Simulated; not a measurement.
# Barriers and T(E) in SiC/AlN/ZrN

Wanted: barrier heights, local density of states and T(E) for SiC/AlN/ZrN. The semiconductor is SiC zinc blende(111), undoped, with its far face capped by hydrogen, and the metal is ZrN rock salt(111), with AlN zinc blende(111) between them (whole bilayers). After relaxation the nearest pair at the metal is Zr–Al at 3.25 Å, at a slant. The common net has a side of 3.097 Å, which strains the semiconductor by +0.0 %, the layer between by -0.5 % and the metal by -4.8 %, against typed lattice constants near PBE's. The first steps treat the bulk crystals alone.

Method: PBE DFT, plane waves, PAW files, in the first sound run; inputs show where later runs differ.

**1. The structure**

The structure is cubic, space group F-43m (No. 216). Conventional cell: a = 4.380 Å, b = 4.380 Å, c = 4.380 Å, α = 90.00°, β = 90.00°, γ = 90.00°. Si has 4 C at 1.90 Å nearest. Nearest to C lie 4 Si at 1.90 Å. Farther neighbours are not listed.

**2. Layer spacing of the electrode, electrode SiC zinc blende(111)**

The electrode is held to the junction's net and relaxed along the normal; its spacing is used for the ideal lead layers.

Input file input.yaml:

```yaml
crystal:
  lattice:
    - [3.097, 0.0, 0.0]
    - [-1.5485, 2.6820806755, 0.0]
    - [0.0, 0.0, 7.5866014998]
  atoms:
    - { symbol: Si, position: [0.0, 0.0, 0.0] }
    - { symbol: C, position: [0.0, 0.0, 0.25] }
    - { symbol: Si, position: [0.3333333333, 0.6666666667, 0.3333333333] }
    - { symbol: C, position: [0.3333333333, 0.6666666667, 0.5833333333] }
    - { symbol: Si, position: [0.6666666667, 0.3333333333, 0.6666666667] }
    - { symbol: C, position: [0.6666666667, 0.3333333333, 0.9166666667] }
kpoints:
  mp_grid: { grid: [12, 12, 4] }
scf:
  occupations: { method: fermi_dirac, width: 0.1 }
  max_iter: 150
hamiltonian:
  xc: pbe
relax:
  f_tol: 0.01
  max_steps: 40
  cell: { fix: [a, b, angles] }
```

Launch:

```sh
dft run input.yaml --threads 4 --pin off --max-ram 16384MiB --backend cpu --events-out ev --progress --plain --runs-dir out
```

Numbers of over 12 decimals in the logs are rounded to 6 here.

The program printed:

```text
Engine: dft, aarch64-unknown-linux-gnu
Pseudopotentials: kind: paw
Pseudopotential: Si, paw, valence charge 4, recommended cutoff 420 eV (normal), Si.paw
Pseudopotential: C, paw, valence charge 4, recommended cutoff 420 eV (normal), C.paw
Functional definition: PBE
  parameter kappa = 0.804
  parameter beta = 0.066725
  exchange = pbe_x(kappa = kappa, mu = beta*pi^2/3)
  correlation = pbe_c(beta = beta)
Crystal: 6 atoms, lattice volume = 63.017 Å³
Basis set: ecut = 420 eV, 1225 PW (Γ), exchange–correlation on 48×48×108 points (8 copies of the dense FFT grid, shifted against one another)
Bands: 18, of which v1, the nominal top of the filled ones, is band 12 counted from 1 (11 counted from 0)
Symmetry: 18 space group operations
Space group: R3m (ITA 160), of the structure as read, at distance tolerance 4.0e-5 Å
k-points: 69 of 576 (time reversal used)
Non-local potential: Si, projectors of the file, l = 0: 2, l = 1: 2, l = 2: 2
Non-local potential: C, projectors of the file, l = 0: 2, l = 1: 2, l = 2: 1
PAW form: soft (Blöchl's): semilocal exchange-correlation on the pseudo side does not see the compensation charge
PAW one-centre angular grid: Si, 110 points (default); XC on 64 Gauss nodes
PAW one-centre angular grid: C, 110 points (default); XC on 64 Gauss nodes
Initial density: superposition of atomic densities (neutral atoms: chi_scale 0, normalization atom), corrected by the library's trained network
Initial wavefunctions: pseudopotential atomic-orbital guess
Functional: x = pbe(κ = 0.804, μ = 0.219515), c = pbe(β = 0.066725)
SCF iter   1: F=—  HF=-2661.480583 eV  |F-HF|=—  |Δ(HF+E_count)|=         —  Δρ=2.38e-3  dr2=3.80e-3  ethr=1.77e-3  ⟨swp⟩=5.7  Hψ=7146  notcnv=0
preconditioner: auto → none  [insulator: Δε(μ)=1.348 eV  Ē_g=11.854 eV  σ=0.100 eV  W_gap=1.00  n_scr=4 (ndim 8)  ℏωp=22.9 eV  f_vac=0.000  D(μ)=0.00/eV (n_scr^D=0)  ε∞_Penn≈4.7]
SCF iter   2: F=—  HF=-2661.480514 eV  |F-HF|=—  |Δ(HF+E_count)|=   6.86e-5  Δρ=5.54e-4  dr2=5.85e-5  ethr=1.58e-5  ⟨swp⟩=2.3  Hψ=2590  notcnv=0
SCF iter   3: F=—  HF=-2661.480679 eV  |F-HF|=—  |Δ(HF+E_count)|=   1.65e-4  Δρ=2.58e-4  dr2=1.20e-5  ethr=2.44e-7  ⟨swp⟩=2.8  Hψ=1980  notcnv=0
iter 4 did not close the SCF: its close was put off for the readings that it lacked (scf_convergence_deferred on its scf_iter line)
SCF iter   4: F=-2661.480725 eV  HF=-2661.480725 eV  |F-HF|=1.88e-7  |Δ(HF+E_count)|=   4.61e-5  Δρ=1.36e-5  dr2=5.17e-8  ethr=5.01e-8  ⟨swp⟩=2.0  Hψ=1946  notcnv=0
iter 5 did not close the SCF: its close was put off for the readings that it lacked (scf_convergence_deferred on its scf_iter line)
SCF iter   5: F=-2661.480725 eV  HF=-2661.480725 eV  |F-HF|=7.41e-10  |Δ(HF+E_count)|=   2.12e-7  Δρ=1.49e-6  dr2=9.24e-10  ethr=2.16e-10  ⟨swp⟩=2.0  Hψ=1968  notcnv=0
SCF iter   6: F=-2661.480725 eV  HF=-2661.480725 eV  |F-HF|=3.09e-11  |Δ(HF+E_count)|=  8.72e-10  Δρ=2.40e-7  dr2=2.16e-11  ethr=3.85e-12  ⟨swp⟩=1.4  Hψ=3467  notcnv=0
SCF 1 converged in 6 iterations: F = -2661.480725 eV  dr2 = 2.16e-11
  greatest PAW one-centre occupation: 0.643 electrons in one spin orbital (limit 2), on the C atom at site 5 (counted from 0), in its partial waves of l = 0
relax step   1: F+E_penalty+E_count = -2661.48072521 eV  Δ(F+E_penalty+E_count) = +0.000e0 eV  max|allowed force component| = 6.019e-4 eV/Å  Δτ_max = 0.0000 Å  P = -0.028 GPa  Ω = 63.017 Å³  fix = [a, b, alpha, beta, gamma]  reactions: a -0.015, b -0.015 GPa  (6 SCF iters, dr2 threshold 1.00e-7 eV, accepted)
Crystal: 6 atoms, lattice volume = 63.013 Å³
Initial density: handed on by an earlier stage of this run
Initial wavefunctions: those handed on with the density
iter 1 solved again at ethr=1.37e-9 eV; its pass at ethr=3.10e-3 eV (dr2=3.29e-7 eV) is discarded
SCF iter   1: F=—  HF=-2661.480711 eV  |F-HF|=—  |Δ(HF+E_count)|=         —  Δρ=2.20e-5  dr2=3.34e-7  ethr=1.37e-9  ⟨swp⟩=2.7  Hψ=6870  notcnv=0
preconditioner: auto → none  [insulator: Δε(μ)=1.373 eV  Ē_g=11.864 eV  σ=0.100 eV  W_gap=1.00  n_scr=4 (ndim 8)  ℏωp=22.9 eV  f_vac=0.000  D(μ)=0.00/eV (n_scr^D=0)  ε∞_Penn≈4.7]
SCF iter   2: F=—  HF=-2661.480735 eV  |F-HF|=—  |Δ(HF+E_count)|=   2.39e-5  Δρ=5.92e-6  dr2=1.72e-8  ethr=1.37e-9  ⟨swp⟩=2.0  Hψ=2070  notcnv=0
iter 3 did not close the SCF: its close was put off for the readings that it lacked (scf_convergence_deferred on its scf_iter line)
SCF iter   3: F=-2661.480735 eV  HF=-2661.480735 eV  |F-HF|=8.64e-11  |Δ(HF+E_count)|=   4.45e-9  Δρ=1.91e-6  dr2=1.30e-9  ethr=7.19e-11  ⟨swp⟩=2.1  Hψ=2054  notcnv=0
iter 4 did not close the SCF: its close was put off for the readings that it lacked (scf_convergence_deferred on its scf_iter line)
SCF iter   4: F=-2661.480735 eV  HF=-2661.480735 eV  |F-HF|=1.64e-11  |Δ(HF+E_count)|=  2.50e-11  Δρ=3.09e-7  dr2=2.37e-11  ethr=5.40e-12  ⟨swp⟩=2.0  Hψ=2072  notcnv=0
iter 5 did not close the SCF: its close was put off for the readings that it lacked (scf_convergence_deferred on its scf_iter line)
SCF iter   5: F=-2661.480735 eV  HF=-2661.480735 eV  |F-HF|=9.09e-13  |Δ(HF+E_count)|=  1.86e-11  Δρ=2.91e-8  dr2=3.26e-13  ethr=1.00e-12  ⟨swp⟩=1.0  Hψ=1242  notcnv=0
iter 6 did not close the SCF: its close was put off for the readings that it lacked (scf_convergence_deferred on its scf_iter line)
SCF iter   6: F=-2661.480735 eV  HF=-2661.480735 eV  |F-HF|=4.55e-13  |Δ(HF+E_count)|=  4.55e-13  Δρ=5.73e-9  dr2=1.10e-14  ethr=1.00e-12  ⟨swp⟩=1.0  Hψ=1242  notcnv=0
SCF iter   7: F=-2661.480735 eV  HF=-2661.480735 eV  |F-HF|=0.00e0  |Δ(HF+E_count)|=  1.36e-12  Δρ=1.24e-9  dr2=7.56e-16  ethr=1.00e-12  ⟨swp⟩=1.0  Hψ=2760  notcnv=0
SCF 2 converged in 7 iterations: F = -2661.480735 eV  dr2 = 7.56e-16
relax step   2: F+E_penalty+E_count = -2661.48073472 eV  Δ(F+E_penalty+E_count) = -9.504e-6 eV  max|allowed force component| = 1.022e-3 eV/Å  Δτ_max = 0.0000 Å  P = -0.011 GPa  Ω = 63.013 Å³  energy of the carried Pulay correction = +8.637e-6 eV  fix = [a, b, alpha, beta, gamma]  reactions: a -0.010, b -0.010 GPa  (7 SCF iters, dr2 threshold 7.10e-9 eV, accepted)
Initial wavefunctions: pseudopotential atomic-orbital guess (no wavefunctions were taken with the density)
iter 1 solved again at ethr=7.88e-8 eV; its pass at ethr=3.10e-3 eV (dr2=1.89e-5 eV) is discarded
SCF iter   1: F=—  HF=-2661.480711 eV  |F-HF|=—  |Δ(HF+E_count)|=         —  Δρ=4.10e-6  dr2=4.73e-9  ethr=7.88e-8  ⟨swp⟩=3.0  Hψ=10492  notcnv=0
eigensolver tolerance schedule: the retry pair's looser diagonalisation over-reported the residual by 3996.91 of it (diagonalisation noise at 0.11 of the residual, at the tolerance the schedule requests for it); recorded, not acted on — ethr = c·dr2/N_el stays at c = 1.0e-1
SCF iter   2: F=—  HF=-2661.480735 eV  |F-HF|=—  |Δ(HF+E_count)|=   2.40e-5  Δρ=2.24e-6  dr2=1.79e-9  ethr=1.97e-11  ⟨swp⟩=3.0  Hψ=2815  notcnv=0
SCF iter   3: F=—  HF=-2661.480735 eV  |F-HF|=—  |Δ(HF+E_count)|=  2.13e-10  Δρ=1.44e-6  dr2=6.54e-10  ethr=7.44e-12  ⟨swp⟩=1.0  Hψ=1242  notcnv=0
SCF iter   4: F=—  HF=-2661.480735 eV  |F-HF|=—  |Δ(HF+E_count)|=  4.27e-11  Δρ=9.20e-7  dr2=2.44e-10  ethr=2.73e-12  ⟨swp⟩=1.0  Hψ=1242  notcnv=0
SCF iter   5: F=—  HF=-2661.480735 eV  |F-HF|=—  |Δ(HF+E_count)|=  1.82e-12  Δρ=7.00e-7  dr2=1.37e-10  ethr=1.02e-12  ⟨swp⟩=1.0  Hψ=1242  notcnv=0
SCF iter   6: F=—  HF=-2661.480735 eV  |F-HF|=—  |Δ(HF+E_count)|=  9.09e-13  Δρ=5.39e-7  dr2=8.16e-11  ethr=1.00e-12  ⟨swp⟩=1.0  Hψ=1242  notcnv=0
iter 7 did not close the SCF: its close was put off for the readings that it lacked (scf_convergence_deferred on its scf_iter line)
SCF iter   7: F=-2661.480735 eV  HF=-2661.480735 eV  |F-HF|=1.82e-12  |Δ(HF+E_count)|=  9.09e-13  Δρ=2.86e-7  dr2=2.31e-11  ethr=1.00e-12  ⟨swp⟩=1.0  Hψ=1242  notcnv=0
iter 8 did not close the SCF: its close was put off for the readings that it lacked (scf_convergence_deferred on its scf_iter line)
SCF iter   8: F=-2661.480735 eV  HF=-2661.480735 eV  |F-HF|=4.55e-13  |Δ(HF+E_count)|=  9.09e-13  Δρ=1.04e-7  dr2=3.04e-12  ethr=1.00e-12  ⟨swp⟩=1.0  Hψ=1242  notcnv=0
iter 9 did not close the SCF: its close was put off for the readings that it lacked (scf_convergence_deferred on its scf_iter line)
SCF iter   9: F=-2661.480735 eV  HF=-2661.480735 eV  |F-HF|=4.55e-13  |Δ(HF+E_count)|=  9.09e-13  Δρ=3.64e-8  dr2=3.63e-13  ethr=1.00e-12  ⟨swp⟩=1.0  Hψ=1242  notcnv=0
iter 10 did not close the SCF: its close was put off for the readings that it lacked (scf_convergence_deferred on its scf_iter line)
SCF iter  10: F=-2661.480735 eV  HF=-2661.480735 eV  |F-HF|=1.36e-12  |Δ(HF+E_count)|=  4.55e-13  Δρ=3.81e-10  dr2=8.67e-17  ethr=1.00e-12  ⟨swp⟩=1.0  Hψ=1242  notcnv=0
SCF iter  11: F=-2661.480735 eV  HF=-2661.480735 eV  |F-HF|=9.09e-13  |Δ(HF+E_count)|=  9.09e-13  Δρ=4.02e-10  dr2=8.26e-17  ethr=1.00e-12  ⟨swp⟩=1.0  Hψ=2766  notcnv=0
SCF 3 converged in 11 iterations: F = -2661.480735 eV  dr2 = 8.26e-17
relax step   3: F+E_penalty+E_count = -2661.48073472 eV  Δ(F+E_penalty+E_count) = +2.274e-12 eV  max|allowed force component| = 1.022e-3 eV/Å  Δτ_max = 0.0000 Å  P = -0.012 GPa  Ω = 63.013 Å³  fix = [a, b, alpha, beta, gamma]  reactions: a -0.011, b -0.011 GPa  stress off target by 1.37e-2 GPa on what of the cell is left free  SCF on the basis re-selected at this cell (its energy is not comparable with the rows above)  (11 SCF iters)
basis re-selected at this cell: Δ(F+E_penalty+E_count) = +2.274e-12 eV, ΔP = -0.000 GPa vs the last step (what re-selecting the basis moved, of the pressure what is left beyond the Pulay correction that the steps carried, after the strain that the cell walked since its last selection, with what the two solves' SCF thresholds leave and, on support functions, any second-order correction that the steps lacked; it is no  [...]
SCF converged after 11 iterations
Free energy (F): -2661.480735 eV
Harris-Foulkes:  -2661.480735 eV  (|F-HF|=9.09e-13)
Internal energy: -2661.480680 eV  (E = F + TS)
E sigma→0 (E₀):  -2661.480708 eV
Entropy (-TS):   -0.000054 eV (-0.009 meV/atom)
Fermi energy:    10.071551 eV
--- Per-component energies (eV) ---
  E_band       = 82.509951
  E_kinetic    = 404.742827
  E_local      = -315.956988  (includes V_loc(G=0)·N_el)
  E_nonlocal   = 154.990211
  E_hartree    = 96.611039
  E_xc         = -315.708293
  E_vxc        = -327.066085  (∫ρ·V_xc dr)
  E_paw        = -1836.062422  (= ΣΔE_a)
  E_vpaw       = -27.422126  (= ΣTr[D̂ρ^β])
  E_aug_tail   = 0.000034  (compensation charges beyond the density's cutoff)
  E_ewald      = -850.097088
  E_smearing   = -0.000054  (= −TS)
  E_closure    = 0.000000  (closes the sum)
  Σ components = -2661.480735   (vs F -2661.480735, Δ=0.00e0)
--- Forces (eV/Å), atoms counted from 1 ---
  atom   1  Si    -0.00000000     0.00000000     0.00102225
  atom   2  C      0.00000000    -0.00000000    -0.00102214
  atom   3  Si    -0.00000000     0.00000000     0.00102225
  atom   4  C      0.00000000    -0.00000000    -0.00102214
  atom   5  Si    -0.00000000     0.00000000     0.00102225
  atom   6  C      0.00000000    -0.00000000    -0.00102214
  max |Σ_I F_I| component: 3.54e-7 eV/Å
--- Stress (GPa, compression-positive) ---
       -0.010601       0.000000      -0.000000
        0.000000      -0.010601      -0.000000
       -0.000000      -0.000000      -0.013740
  P = ⅓ Tr σ = -0.0116 GPa (-0.116 kbar)
--- Relaxed structure (2 steps of the walk, 2 accepted, 1 SCFs on fresh bases) ---
  F+E_penalty+E_count = -2661.48073472 eV   max|allowed force component| = 1.022e-3 eV/Å   (the final SCF, on the basis selected at the relaxed cell)
  cell:  # Å, volume = 63.0125 Å³
    - [3.097000, 0, 0]
    - [-1.548500, 2.682081, 0]
    - [0, 0, 7.586017]
  atoms:
    - { symbol: Si, position: [0, 0, -3.873759538431512e-6] }
    - { symbol: C, position: [0, 0, 0.250004] }
    - { symbol: Si, position: [0.333333, 0.666667, 0.333329] }
    - { symbol: C, position: [0.333333, 0.666667, 0.583337] }
    - { symbol: Si, position: [0.666667, 0.333333, 0.666663] }
    - { symbol: C, position: [0.666667, 0.333333, 0.916671] }
```

Wall time 5.1 s (4 threads of Arm Neoverse V2, shared host); peak memory 0.42 GiB.

Little changed from the start: no atom moved by 0.005 Å and no cell edge by 0.1 %.

Numbers from this step:

* free energy: -2661.4807 eV
* Fermi energy: 10.07 eV
* pressure: -0.01165 GPa

**3. The strained electrode, electrode ZrN rock salt(111)**

System of this step: ZrN. Symmetry: R-3m, No. 166, trigonal system. Conventional cell: a = 3.097 Å, b = 3.097 Å, c = 8.234 Å, α = 90.00°, β = 90.00°, γ = 120.00°. Zr has 6 N at 2.25 Å nearest. Nearest to N lie 6 Zr at 2.25 Å. Farther neighbours and most contacts between anions are not listed.

The electrode is held to the junction's net and relaxed along the normal; its spacing is used for the ideal lead layers.

input.yaml, the sections that differ from step 2:

```yaml
crystal:
  lattice:
    - [3.097, 0.0, 0.0]
    - [-1.5485, 2.6820806755, 0.0]
    - [0.0, 0.0, 8.2343885018]
  atoms:
    - { symbol: Zr, position: [0.0, 0.0, 0.0] }
    - { symbol: "N", position: [0.3333333333, 0.6666666667, 0.1666666667] }
    - { symbol: Zr, position: [0.6666666667, 0.3333333333, 0.3333333333] }
    - { symbol: "N", position: [0.0, 0.0, 0.5] }
    - { symbol: Zr, position: [0.3333333333, 0.6666666667, 0.6666666667] }
    - { symbol: "N", position: [0.6666666667, 0.3333333333, 0.8333333333] }
# kpoints, scf, hamiltonian, relax: as in step 2
```

The program printed:

```text
[...]
Crystal: 6 atoms, lattice volume = 68.398 Å³
Basis set: ecut = 420 eV, 1359 PW (Γ), exchange–correlation on 48×48×120 points (8 copies of the dense FFT grid, shifted against one another)
Bands: 32, of which v1, the nominal top of the filled ones, is band 26 counted from 1 (25 counted from 0)
Symmetry: 36 space group operations
[...]
k-points: 69 of 576
[...]
SCF iter   1: F=—  HF=-13713.484180 eV  |F-HF|=—  |Δ(HF+E_count)|=         —  Δρ=2.16e-3  dr2=2.90e-3  ethr=1.77e-3  ⟨swp⟩=4.7  Hψ=8610  notcnv=0
[...]
SCF iter   6: F=-13713.482065 eV  HF=-13713.482065 eV  |F-HF|=2.47e-9  |Δ(HF+E_count)|=  7.51e-10  Δρ=3.72e-6  dr2=5.88e-9  ethr=1.96e-10  ⟨swp⟩=4.0  Hψ=6940  notcnv=0
SCF 1 converged in 6 iterations: F = -13713.482065 eV  dr2 = 5.88e-9
[...]
relax step   1: F+E_penalty+E_count = -13713.48206537 eV  Δ(F+E_penalty+E_count) = +0.000e0 eV  max|allowed force component| = 1.794e-27 eV/Å  Δτ_max = 0.0000 Å  P = +17.549 GPa  Ω = 68.398 Å³  fix = [a, b, alpha, beta, gamma]  reactions: a +25.151, b +25.151 GPa  (6 SCF iters, dr2 threshold 1.00e-7 eV, accepted)
Crystal: 6 atoms, lattice volume = 68.960 Å³
[...]
SCF iter   5: F=-13713.481578 eV  HF=-13713.481578 eV  |F-HF|=3.00e-9  |Δ(HF+E_count)|=   3.73e-8  Δρ=5.45e-6  dr2=1.48e-8  ethr=1.18e-9  ⟨swp⟩=4.0  Hψ=6645  notcnv=0
SCF 2 converged in 5 iterations: F = -13713.481578 eV  dr2 = 1.48e-8
relax step   2: F+E_penalty+E_count = -13713.48157816 eV  Δ(F+E_penalty+E_count) = +4.872e-4 eV  max|allowed force component| = 2.725e-27 eV/Å  Δτ_max = 0.0000 Å  P = +14.947 GPa  Ω = 68.960 Å³  energy of the carried Pulay correction = -1.312e-3 eV  fix = [a, b, alpha, beta, gamma]  reactions: a +23.347, b +23.347 GPa  (5 SCF iters, dr2 threshold 6.00e-7 eV, accepted)
Crystal: 6 atoms, lattice volume = 68.712 Å³
[...]
SCF iter   4: F=-13713.483606 eV  HF=-13713.483606 eV  |F-HF|=1.03e-8  |Δ(HF+E_count)|=   2.51e-6  Δρ=1.54e-5  dr2=1.24e-7  ethr=1.18e-9  ⟨swp⟩=2.9  Hψ=8954  notcnv=0
SCF 3 converged in 4 iterations: F = -13713.483606 eV  dr2 = 1.24e-7
relax step   3: F+E_penalty+E_count = -13713.48360564 eV  Δ(F+E_penalty+E_count) = -2.027e-3 eV  max|allowed force component| = 1.503e-25 eV/Å  Δτ_max = 0.0000 Å  P = +16.082 GPa  Ω = 68.712 Å³  energy of the carried Pulay correction = -7.342e-4 eV  fix = [a, b, alpha, beta, gamma]  reactions: a +24.131, b +24.131 GPa  (4 SCF iters, dr2 threshold 6.00e-7 eV, accepted)
[...]
SCF iter   5: F=-13713.484446 eV  HF=-13713.484446 eV  |F-HF|=0.00e0  |Δ(HF+E_count)|=  1.73e-10  Δρ=1.30e-7  dr2=3.25e-12  ethr=1.00e-12  ⟨swp⟩=3.0  Hψ=9615  notcnv=0
SCF 4 converged in 5 iterations: F = -13713.484446 eV  dr2 = 3.25e-12
relax step   4: F+E_penalty+E_count = -13713.48444597 eV  Δ(F+E_penalty+E_count) = -8.403e-4 eV  max|allowed force component| = 2.497e-28 eV/Å  Δτ_max = 0.0000 Å  P = +16.098 GPa  Ω = 68.712 Å³  fix = [a, b, alpha, beta, gamma]  reactions: a +24.139, b +24.139 GPa  stress off target by 1.54e-2 GPa on what of the cell is left free  SCF on the basis re-selected at this cell (its energy is not comparable with the rows above)  (5 SCF iters)
basis re-selected at this cell: Δ(F+E_penalty+E_count) = -8.403e-4 eV, ΔP = +0.016 GPa vs the last step (what re-selecting the basis moved, of the pressure what is left beyond the Pulay correction that the steps carried, after the strain that the cell walked since its last selection, with what the two solves' SCF thresholds leave and, on support functions, any second-order correction that the steps lacked; it is no m [...]
SCF converged after 5 iterations
Free energy (F): -13713.484446 eV
[...]
Internal energy: -13713.427587 eV  (E = F + TS)
E sigma→0 (E₀):  -13713.456016 eV
Entropy (-TS):   -0.056859 eV (-9.477 meV/atom)
Fermi energy:    18.584421 eV
[...]
--- Stress (GPa, compression-positive) ---
       24.139230      -0.000000       0.000000
       -0.000000      24.139230       0.000000
        0.000000       0.000000       0.015448
  P = ⅓ Tr σ = 16.0980 GPa (160.980 kbar)
--- Relaxed structure (3 steps of the walk, 3 accepted, 1 SCFs on fresh bases) ---
[...]
cell:  # Å, volume = 68.7118 Å³
    - [3.097000, 0, 0]
    - [-1.548500, 2.682081, 0]
    - [0, 0, 8.272144]
  atoms:
    - { symbol: Zr, position: [0, 0, 0] }
    - { symbol: N, position: [0.333333, 0.666667, 0.166667] }
    - { symbol: Zr, position: [0.666667, 0.333333, 0.333333] }
    - { symbol: N, position: [0, 0, 0.5] }
    - { symbol: Zr, position: [0.333333, 0.666667, 0.666667] }
    - { symbol: N, position: [0.666667, 0.333333, 0.833333] }
```

Elapsed: 5.7 s, on 4 threads; peak memory 0.46 GiB; 21 s of CPU time.

This run has no spin polarisation although its electron count is odd.

Relaxation path:

```tsv
step	energy less that of the first step (eV)	largest force component (eV/Å)	pressure (GPa)	volume (Å³)
1	0.0000	0.0000	17.55	68.40
2	0.0005	0.0000	14.95	68.96
3	-0.0015	0.0000	16.08	68.71
4*	-0.0024	0.0000	16.10	68.71
```

Relaxation steps marked * repeat the geometry before them on a plane-wave basis chosen anew for their cell, so energy and pressure can jump there.

The run keeps the 36 symmetry operations that it works with, so distortions that break them were not tested.

```tsv
conventional cell, symmetrised	before	after	change
a (Å)	3.097	3.097	-0.0 %
b (Å)	3.097	3.097	-0.0 %
c (Å)	8.234	8.272	+0.5 %
volume (Å³/atom)	11.40	11.45	+0.5 %
```

The relaxed structure:

```xyz
6
Lattice="3.0970 0.0000 0.0000 -1.5485 2.6821 0.0000 0.0000 0.0000 8.2721" Properties=species:S:1:pos:R:3 pbc="T T T"
Zr    0.0000    0.0000    0.0000
N     0.0000    1.7881    1.3787
Zr    1.5485    0.8940    2.7574
N     0.0000    0.0000    4.1361
Zr    0.0000    1.7881    5.5148
N     1.5485    0.8940    6.8935
```

Numbers from this step:

| Item | Value |
| --- | --- |
| free energy | -13713.4844 eV |
| Fermi energy | 18.58 eV |
| pressure | 16.10 GPa |

(Continued in part 2 of 5.)

[Logs are printed without paths, hosts, clocks, repeated set-up lines and the standing remarks that a program may print on its own settings, such as how far it seeks lower states.]

[Hosts, paths, dates, database ids (printed as entryN), source tags and the programs' standing remarks are cut or masked in the printed files.]
